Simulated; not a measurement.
# Relaxing random alloy of the zinc-blende GaP-GaAs line, x = 0.875 (64 atoms), part 2 of 3

Aim: bring random alloy of the zinc-blende GaP-GaAs line, x = 0.875 (64 atoms) to a nearby minimum of the energy and see what moves.

Kohn-Sham DFT, PBE, PAW (set soft_2), plane waves.

The cell: 32 Ga, 28 As and 4 P. The host structure and its lattice constant were typed by rule, without a check against the phase diagram. Only the Γ point is sampled in the main run, in a cell whose shortest periodic width is 11 Å.

So far. Step 3 (Cell and atoms relaxed): The relaxation changed the energy by -10.7 meV/atom, and atoms moved by 0.054 Å r.m.s., 0.14 Å at most.

### 5. Single point at the relaxed geometry

The electronic structure is read at the final geometry, in a run of its own.

input.yaml reads:

```yaml
crystal:
  lattice:
    - [11.4344, -5.0e-05, 0.00046]
    - [-5.0e-05, 11.43482, 0.00016]
    - [0.00046, 0.00016, 11.43474]
  atoms:
    - { symbol: Ga, position: [0.9938, 0.99991, 0.00077] }
    - { symbol: As, position: [0.1241, 0.12357, 0.12526] }
    - { symbol: Ga, position: [2.0e-05, 0.24948, 0.25003] }
    - { symbol: As, position: [0.12593, 0.37347, 0.37515] }
    [... 54 atom lines left out ...]
    - { symbol: Ga, position: [0.50091, 0.75128, 0.7507] }
    - { symbol: As, position: [0.62694, 0.87691, 0.87728] }
    - { symbol: Ga, position: [0.75004, 0.49955, 0.75133] }
    - { symbol: As, position: [0.87486, 0.62585, 0.87646] }
    - { symbol: Ga, position: [0.74954, 0.75131, 0.50013] }
    - { symbol: As, position: [0.87488, 0.87604, 0.62629] }
kpoints:
  mp_grid: { grid: [1, 1, 1] }
hamiltonian:
  xc: pbe
scf:
  occupations: { method: fermi_dirac, width: 0.025 }
output:
  forces: true
  stress: true
  populations: true
  dos:
    method: { smearing: { sigma: 0.08 } }
    de: 0.05
    projected: { site_lists: { As: [As], Ga: [Ga], P: [P] } }
  eigenvalues: true
  write_density: true
  write_potential: true
  volumetric_format: npy
```

Command:

```sh
$ dft run input.yaml --threads 4 --pin off --max-ram 8192MiB --backend cpu --events-out ev --progress --plain --runs-dir out
```

Numbers of over 12 decimals in the logs are rounded to 6 here.

Log:

```text
[...]
Crystal: 64 atoms, lattice volume = 1495.096 Å³
Basis set: ecut = 420 eV, 29279 PW (Γ), exchange–correlation on 160×160×160 points (8 copies of the dense FFT grid, shifted against one another)
Bands: 514, of which v1, the nominal top of the filled ones, is band 428 counted from 1 (427 counted from 0)
Symmetry: 1 space group operations
[...]
k-points: 1
[...]
SCF iter   1: F=—  HF=-260068.076724 eV  |F-HF|=—  |Δ(HF+E_count)|=         —  Δρ=1.87e-3  dr2=3.17e-2  ethr=1.77e-3  ⟨swp⟩=6.0  Hψ=1755  notcnv=0  defer=19
[...]
SCF iter   9: F=-260068.047128 eV  HF=-260068.047128 eV  |F-HF|=3.52e-9  |Δ(HF+E_count)|=   4.61e-8  Δρ=7.42e-7  dr2=8.58e-9  ethr=1.17e-11  ⟨swp⟩=17.0  Hψ=4451  notcnv=0
SCF 1 converged in 9 iterations: F = -260068.047128 eV  dr2 = 8.58e-9
[...]
SCF converged after 9 iterations
Free energy (F): -260068.047128 eV
[...]
Internal energy: -260068.043747 eV  (E = F + TS)
E sigma→0 (E₀):  -260068.045438 eV
Entropy (-TS):   -0.003381 eV (-0.053 meV/atom)
Fermi energy:    7.663941 eV
[...]
--- Forces (eV/Å), atoms counted from 1 ---
  atom   1  Ga    -0.00011985    -0.00087716     0.00084885
  atom   2  As    -0.00116586    -0.00060218    -0.00059598
  atom   3  Ga    -0.00045287    -0.00012783     0.00026460
  atom   4  As     0.00126009     0.00006752     0.00024784
  atom   5  Ga    -0.00095943     0.00119778    -0.00036614
  atom   6  P      0.00158259    -0.00149779     0.00042614
  atom   7  Ga    -0.00044247     0.00040923     0.00005601
  atom   8  As     0.00125748    -0.00102487     0.00170508
  atom   9  Ga    -0.00015568    -0.00072859    -0.00008445
  atom  10  As    -0.00047511     0.00058553     0.00002786
  atom  11  Ga     0.00093653     0.00018105    -0.00005548
  atom  12  As     0.00020232    -0.00011173     0.00006910
  atom  13  Ga     0.00026043     0.00051228    -0.00027924
  atom  14  As     0.00019883    -0.00101794     0.00068608
[...]
atom  63  Ga     0.00029861    -0.00033348    -0.00095924
  atom  64  As    -0.00020085     0.00174189    -0.00004327
  max |Σ_I F_I| component: 6.87e-7 eV/Å
--- Stress (GPa, compression-positive) ---
        0.004364       0.001976      -0.001009
        0.001976       0.000124      -0.000741
       -0.001009      -0.000741       0.002976
  P = ⅓ Tr σ = 0.0025 GPa (0.025 kbar)
--- Band table (eV) ---
[...]
--- Löwdin populations: 64 sites ---
  site symbol       q [e]
     0     Ga     12.9122
     1     As     15.0471
     2     Ga     12.9226
[...]
63     As     15.0449
  spilling = 0.001492 (of n_electrons = 856.000000)
```

The job ended after 41 s (4 threads of Intel Xeon at 2.70GHz, shared host; peak memory 2.4 GiB).

Read from the output:

```
free energy                                      : -260068.0471 eV
free energy per atom                             : -4063.5632 eV/atom
SCF cycles                                       : 9
pressure                                         : 0.002488 GPa
r.m.s. force component                           : 0.0007 eV/Å
longest force                                    : 0.00286 eV/Å
Fermi energy                                     : 7.664 eV
gap (highest filled to lowest empty level) : 0.2879 eV
spilling of the projection                       : 0.001492
```

Löwdin charges by element (they lack the spilled electrons, 0.020 e an atom on average):

| element | coordination | atoms | mean charge (e) | spread | least | most |
| --- | --- | --- | --- | --- | --- | --- |
| As | all | 28 | -0.0452 | 9.0e-4 | -0.0471 | -0.0434 |
| Ga | all | 32 | 0.0835 | 0.0032 | 0.0774 | 0.0904 |
| P | all | 4 | -0.0325 | 6.0e-4 | -0.0332 | -0.0318 |

Density of states as counts of states in windows of 1 eV (from the Fermi level), total and the larger projections:

| from (eV) | to (eV) | total | As p | Ga p | Ga s | P p | As s |
| --- | --- | --- | --- | --- | --- | --- | --- |
| -14 | -13 | 0.0 | 0.0 | 0.0 | 0.0 | 0.0 | 0.0 |
| -13 | -12 | 2.0 | 0.0 | 0.0 | 0.8 | 0.0 | 1.1 |
| -12 | -11 | 24.4 | 0.7 | 4.9 | 4.3 | 0.1 | 13.1 |
| -11 | -10 | 36.0 | 0.5 | 8.1 | 3.0 | 0.1 | 20.0 |
| -10 | -9 | 1.6 | 0.0 | 0.4 | 0.0 | 0.0 | 0.5 |
| -9 | -7 | 0.0 | 0.0 | 0.0 | 0.0 | 0.0 | 0.0 |
| -7 | -6 | 26.0 | 9.5 | 1.5 | 12.9 | 1.6 | 0.2 |
| -6 | -5 | 24.0 | 8.5 | 2.1 | 9.2 | 1.3 | 2.3 |
| -5 | -4 | 12.0 | 4.2 | 0.3 | 4.1 | 0.9 | 2.0 |
| -4 | -3 | 48.0 | 24.4 | 17.9 | 1.1 | 3.8 | 0.3 |
| -3 | -2 | 12.0 | 6.7 | 4.1 | 0.0 | 1.1 | 0.0 |
| -2 | -1 | 64.0 | 40.4 | 17.7 | 0.0 | 5.3 | 0.0 |
| -1 | 0 | 6.0 | 4.7 | 0.7 | 0.0 | 0.5 | 0.0 |
| 0 | 1 | 10.0 | 0.8 | 2.0 | 4.1 | 0.1 | 2.3 |
| 1 | 2 | 24.0 | 4.8 | 9.0 | 5.2 | 0.7 | 1.6 |
| 2 | 3 | 29.2 | 6.7 | 9.8 | 6.1 | 1.0 | 3.0 |
| 3 | 4 | 12.9 | 2.1 | 7.0 | 0.9 | 0.3 | 1.0 |
| 4 | 5 | 40.3 | 12.1 | 15.2 | 4.4 | 2.0 | 0.1 |

Between -26 and -14 eV lie 320 more states.

The stored curve holds about 576 of the 856 electrons; the rest, give or take the few that broadening carries across the Fermi level, lie in deeper levels below its range.

The levels nearest the highest filled one (over half full), pooled over k-points and spins:

| level less the highest filled one (eV) | occupation |
| --- | --- |
| -1.03 | 2 |
| -1.03 | 2 |
| -1.02 | 2 |
| -0.011 | 2.00 |
| -0.0051 | 2.00 |
| 0 | 2.00 |
| 0.288 | 0.01 |
| 0.902 | 0 |
| 0.907 | 0 |
| 0.912 | 0 |
| 0.917 | 0 |
| 1.48 | 0 |

Valence density in the ac plane at fractional y = 0.124, with atoms of As and P within 0.2 Å of it. It is the smooth field of the valence electrons, not physical close to the nuclei.

Values in e/Å³, 13 rows by 16 columns, each cell a mean:
```
 0  0  0  0  0  1  1  0  0  0  0  0  0  0  0  0
 0  0  0  0  0  7 13  1  0  0  0  0  0  1  0  0
 0  0  0  0  0  1  1  0  0  0  0  0  0  0  0  0
 0  0  0  0  0  0  0  0  0  0  0  0  0  0  0  0
 0  7 11  1  0  0  0  0  0  7 11  1  0  0  0  0
 0  2  4  0  0  0  0  0  0  2  4  0  0  0  0  0
 0  0  0  0  0  0  0  0  0  0  0  0  0  0  0  0
 0  0  0  0  0  1  1  0  0  0  0  0  0  4  7  0
 0  0  0  0  0  1  0  0  0  0  0  0  0  5  8  1
 0  0  0  0  0  0  0  0  0  0  0  0  0  0  0  0
 0  2  3  0  0  0  0  0  0  1  1  0  0  0  0  0
 0  7 12  1  0  0  0  0  0  1  0  0  0  0  0  0
 0  0  0  0  0  0  0  0  0  0  0  0  0  0  0  0
```
Columns run along a (11.4 Å), rows up along c (11.4 Å). Atoms in or near the plane, at fractional coordinates: As at (0.12, 0.13), P at (0.38, 0.37), As at (0.12, 0.63), As at (0.38, 0.88), P at (0.63, 0.13), As at (0.87, 0.37), As at (0.63, 0.63), P at (0.87, 0.88).

Electrostatic potential energy in the ac plane at fractional y = 0.124, with atoms of As and P within 0.2 Å of it. With pseudopotentials it is smooth inside the atoms' cores, unlike the true potential.

Values in eV, 13 rows by 16 columns, each cell a mean:
```
 10  11  11  10   8   0  -1   5   9  10  10   9   8  -4  -7   6
 10  11  11  11   4   1   7  -2  10  11  11  10   5 -26 -29  -2
  9  10  11  10   8   0  -1   6  10  10  11  10   8  -2  -5   7
  8   3   2   8   9  10  10  10   9   4   2   8   9  10  10   9
  4   0   4  -1  10  11  11  11   4   0   4  -1  10  11  11  10
  7  -2  -2   3  10  11  11  10   6  -2  -1   3  10  11  11  10
  9   9   9   9   9   8   8   9   9   9   9   9   9   8   7   9
 10  11  11  10   7 -17 -23   1  10  11  11  10   5  -2   0   2
 10  11  11  10   6 -19 -24   0  10  11  11  10   5  -2   1   1
  9   9   9   9   9   8   7   8   9   9   9   9   9   7   6   9
  7  -2  -2   4  10  11  11  10   7 -10 -15   4  10  11  11  10
  4   0   5   0  10  11  11  10   6 -24 -29  -1  10  11  11  10
  8   3   2   8   9  10  10   9   8   4   2   8   9  10  10   9
```
Columns run along a (11.4 Å; values clipped at the 3rd and 97th percentile), rows up along c (11.4 Å). Atoms in or near the plane, at fractional coordinates: As at (0.12, 0.13), P at (0.38, 0.37), As at (0.12, 0.63), As at (0.38, 0.88), P at (0.63, 0.13), As at (0.87, 0.37), As at (0.63, 0.63), P at (0.87, 0.88).

Mean Löwdin charges: As -0.05, Ga +0.08, P -0.03 e. Charges this small depend on the projection, at times even in sign. Just under the Fermi level the largest share is As p (79 % of the projected weight), just over it Ga s (59 % of the projected weight).

The surroundings of As22, picked at random, nearest first, numbered as they follow in the input and with coordinates relative to it.

| atom | x | y | z | distance (Å) | bonds | Löwdin charge (e) |
| --- | --- | --- | --- | --- | --- | --- |
| As22 | 0.00 | 0.00 | 0.00 | 0.00 | 4 | -0.04 |
| Ga21 | -1.43 | -1.43 | -1.43 | 2.48 | 4 | 0.08 |
| Ga51 | 1.43 | 1.43 | -1.43 | 2.48 | 4 | 0.08 |
| Ga31 | -1.44 | 1.43 | 1.42 | 2.48 | 4 | 0.08 |
| Ga57 | 1.43 | -1.44 | 1.43 | 2.48 | 4 | 0.08 |
| As58 | 2.86 | 0.00 | 2.86 | 4.04 | 4 | -0.04 |
| As26 | -2.86 | 0.00 | 2.86 | 4.05 | 4 | -0.04 |
| As32 | 0.00 | 2.87 | 2.85 | 4.05 | 4 | -0.04 |

The column of bonds counts only the pairs Ga-As within 2.88 Å, Ga-P within 2.83 Å; other neighbours, such as metal atoms beside each other in a compound, aren't counted, and periodic images can show an atom twice.

### 6. K-mesh 2×2×2

A denser mesh tests the sampling of the Brillouin zone.

Edit input.yaml of step 5 so:

```diff
@@ -8,3 +8,3 @@
 kpoints:
-  mp_grid: { grid: [1, 1, 1] }
+  mp_grid: { grid: [2, 2, 2] }
 hamiltonian:
@@ -22,4 +22 @@
   eigenvalues: true
-  write_density: true
-  write_potential: true
-  volumetric_format: npy
```

Log:

```text
[...]
Crystal: 64 atoms, lattice volume = 1495.096 Å³
Basis set: ecut = 420 eV, 29279 PW (Γ), exchange–correlation on 160×160×160 points (8 copies of the dense FFT grid, shifted against one another)
Bands: 514, of which v1, the nominal top of the filled ones, is band 428 counted from 1 (427 counted from 0)
Symmetry: 1 space group operations
[...]
k-points: 8
[...]
SCF iter   1: F=—  HF=-260073.977032 eV  |F-HF|=—  |Δ(HF+E_count)|=         —  Δρ=1.70e-3  dr2=7.79e-2  ethr=1.77e-3  ⟨swp⟩=6.2  Hψ=15046  notcnv=0  defer=63
[...]
SCF iter   7: F=—  HF=-260073.928203 eV  |F-HF|=—  |Δ(HF+E_count)|=   2.65e-6  Δρ=6.53e-6  dr2=7.89e-7  ethr=1.37e-9  ⟨swp⟩=2.9  Hψ=6999  notcnv=0  defer=591
SCF iter   8: F=-260073.928205 eV  HF=-260073.928205 eV  |F-HF|=1.99e-8  |Δ(HF+E_count)|=   1.80e-6  Δρ=1.45e-6  dr2=3.75e-8  ethr=1.17e-11  ⟨swp⟩=10.6  Hψ=22962  notcnv=0
SCF 1 converged in 8 iterations: F = -260073.928205 eV  dr2 = 3.75e-8
[...]
SCF converged after 8 iterations
Free energy (F): -260073.928205 eV
[...]
Internal energy: -260073.927877 eV  (E = F + TS)
E sigma→0 (E₀):  -260073.928041 eV
Entropy (-TS):   -0.000328 eV (-0.005 meV/atom)
Fermi energy:    7.621371 eV
[...]
Σ components = -260073.928205   (vs F -260073.928205, Δ=0.00e0)
--- Forces (eV/Å), atoms counted from 1 ---
  atom   1  Ga    -0.02638246    -0.00039045     0.00181144
  atom   2  As     0.00153329     0.00218283     0.00002903
  atom   3  Ga     0.00054710     0.00298222     0.00203081
  atom   4  As    -0.00368000     0.00220033    -0.00143377
[...]
atom  64  As     0.00396804    -0.00315060     0.00064758
  max |Σ_I F_I| component: 5.07e-6 eV/Å
--- Stress (GPa, compression-positive) ---
       -0.134849       0.001863      -0.001641
        0.001863      -0.135604      -0.000347
       -0.001641      -0.000347      -0.135967
  P = ⅓ Tr σ = -0.1355 GPa (-1.355 kbar)
--- Band table (eV; the first three rows and the last of 8) ---
[...]
--- Löwdin populations: 64 sites ---
  site symbol       q [e]
     0     Ga     12.9363
     1     As     15.0206
     2     Ga     12.9476
[...]
63     As     15.0185
  spilling = 0.001541 (of n_electrons = 856.000000)
```

The job ended after 5.4 min (4 threads; peak memory 5.9 GiB).

The program notes that it cut back its work space to fit the memory limit.

Geometry and reference: those of the single point at the relaxed geometry.

Forces differ from those of the single point at the relaxed geometry by 7.6 meV/Å r.m.s.; the energy by -92 meV/atom, the pressure by -0.14 GPa and the gap by +0.015 eV. It took 5.4 min and 8 cycles; the reference's time can't be set against it, since the two runs asked for unlike analyses.

(Part 2 of 3 ends here.)

[Logs are printed without paths, hosts, clocks, repeated set-up lines and the standing remarks that a program may print on its own settings, such as how far it seeks lower states.]

[Hosts, paths, dates, database ids (printed as entryN), source tags and the programs' standing remarks are cut or masked in the printed files.]
